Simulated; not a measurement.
# AgF (model cell, started as CsCl type): from the cell to its phonons

Wanted: vibrations and spectra of AgF (model cell, started as CsCl type); the cell is already relaxed. After the zone centre comes a 4×4×4 q mesh on a 12×12×12 k mesh.

Calculated with an electronic-structure code; DFT LDA, scalar-relativistic, plane waves, PAW.

The structure was built from a prototype and need not be the compound's stable phase.

**1. The starting structure**

It takes space group Pm-3m (No. 221, cubic). The conventional cell has a = 2.902 Å, b = 2.902 Å, c = 2.902 Å, α = 90.00°, β = 90.00°, γ = 90.00°. Nearest to Ag lie 8 F at 2.51 Å. F has 8 Ag at 2.51 Å nearest. Farther neighbours and most contacts between anions are not listed.

**2. Zone-centre response**

The cell comes from relaxations at this level that are not shown. The zone centre comes first: it holds the modes that light can see, as far as symmetry allows. No field response is asked, since the mesh shows no gap.

input.yaml

```yaml
crystal:
  lattice:
    - [2.9018678117, 0.0, 0.0]
    - [0.0, 2.9018678117, 0.0]
    - [0.0, 0.0, 2.9018678117]
  atoms:
    - { symbol: Ag, position: [0.0, 0.0, 0.0] }
    - { symbol: F, position: [0.5, 0.5, 0.5] }
kpoints:
  mp_grid: { grid: [12, 12, 12] }
hamiltonian:
  xc: lda
scf:
  occupations: { method: methfessel_paxton, width: 0.15 }
output:
  eigenvalues: true
phonons:
  method: dfpt
```

The run is started by

```
$ dft run input.yaml --threads 4 --pin off --max-ram 7168MiB --backend cpu --events-out ev --progress --plain --runs-dir out
```

Planned after this: response at finite wavevector; isotope substitution. Settings of the main run: cutoff 420 eV, 12×12×12 k-mesh, 4×4×4 q-mesh, Methfessel-Paxton occupations, smearing width 0.15 eV.

Q: Predict the highest optical mode at the zone centre and lowest optical zone-centre mode.

Modes are clearly imaginary (beyond 10i cm⁻¹) at 1 of the 10 irreducible wavevectors, most at q = (0, 0, 0.25) (13.7i cm⁻¹), so this structure is not a minimum of the energy. The optical modes at Γ form one degenerate level at 169 cm⁻¹. The highest mode in this list at Γ, 169.2 cm⁻¹, is mostly motion of F (85 % of the kinetic energy).

```
volume per atom                                         : 12.2 Å³
electronic character                                    : no gap on this mesh
highest optical mode at the zone centre (no LO-TO term) : 169 cm⁻¹
lowest optical zone-centre mode                         : 169 cm⁻¹
lowest mode on the q mesh (acoustic modes at Γ apart)   : -13.7 cm⁻¹
highest frequency on the path or at a solved wavevector : 286 cm⁻¹
imaginary modes on the 4×4×4 q mesh                     : yes
```

With no gap, or one that is small against the smearing, the frequencies hang on the k mesh and the smearing, most of all near Kohn anomalies. The starting cell was built on a prototype and not taken from a measurement, so the phase need not exist. These are harmonic frequencies at zero temperature: anharmonic shifts, linewidths and thermal expansion are left out.

Wall times in the study that this comes from, which may hold more runs than are used here (DFPT phonons, LDA, AgF, 2 atoms, k-mesh 12×12×12, cutoff 420 eV), all on 4 threads of Arm Neoverse N1, shared host:

| q-mesh | wall time |
| --- | --- |
| – | 16 s |
| 4×4×4 | 6.7 min |

[Logs are printed without paths, hosts, clocks, repeated set-up lines and the standing remarks that a program may print on its own settings, such as how far it seeks lower states.]

[Hosts, paths, dates, database ids (printed as entryN), source tags and the programs' standing remarks are cut or masked in the printed files.]
